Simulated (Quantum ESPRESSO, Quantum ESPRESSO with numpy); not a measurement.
Computed results, one entry a study.

```xyz
2
Lattice="0.000 2.248 2.248 2.248 0.000 2.248 2.248 2.248 0.000" Properties=species:S:1:pos:R:3 pbc="T T T" subject="GaN: band edges, effective masses and transport" method="DFT PBEsol, scalar-relativistic, plane waves, GBRV ultrasoft pseudopotentials" program="Quantum ESPRESSO 7.5 and Quantum ESPRESSO with numpy post-processing" settings_of_one_run="cutoff 45 Ry, 10×10×10 k-mesh, fixed occupations, SCF threshold 1.00e-11 Ry" cost="6 runs, 31 s in all on 8 MPI ranks of Arm Neoverse N1, shared host (the runs of this entry)" notes="The valence top is 3-fold degenerate, so holes have several branches whose masses depend on direction. Spin–orbit coupling, left out here, would split a branch off, which lowers the hole density of states and the p-type Seebeck coefficient. Semilocal functionals usually give gaps that are too small, and light masses that are too light along with them. Spin–orbit coupling is left out, which can shift and split bands of the heavier elements." gap="1.732 eV, direct" valence_band_maximum="Γ" conduction_band_minimum="Γ" electron_masses_m="0.157, 0.157, 0.157" hole_masses_along_100_from_the_top_branch_down_m="0.863, 0.863, 0.161" hole_masses_along_111_from_the_top_branch_down_m="1.94, 1.94, 0.133" seebeck_coefficient_at_300_k_p_type_1e19_cm_minus3_x_y_z="446, 446, 446 µV/K"
Ga    0.000    0.000    0.000
N     1.124    1.124    1.124
```

[Launcher and loader lines and one remark on files are left out of these logs.]

[Logs are printed without paths, hosts, clocks, repeated set-up lines and the standing remarks that a program may print on its own settings, such as how far it seeks lower states.]

[Hosts, paths, dates, database ids (printed as entryN), source tags and the programs' standing remarks are cut or masked in the printed files.]
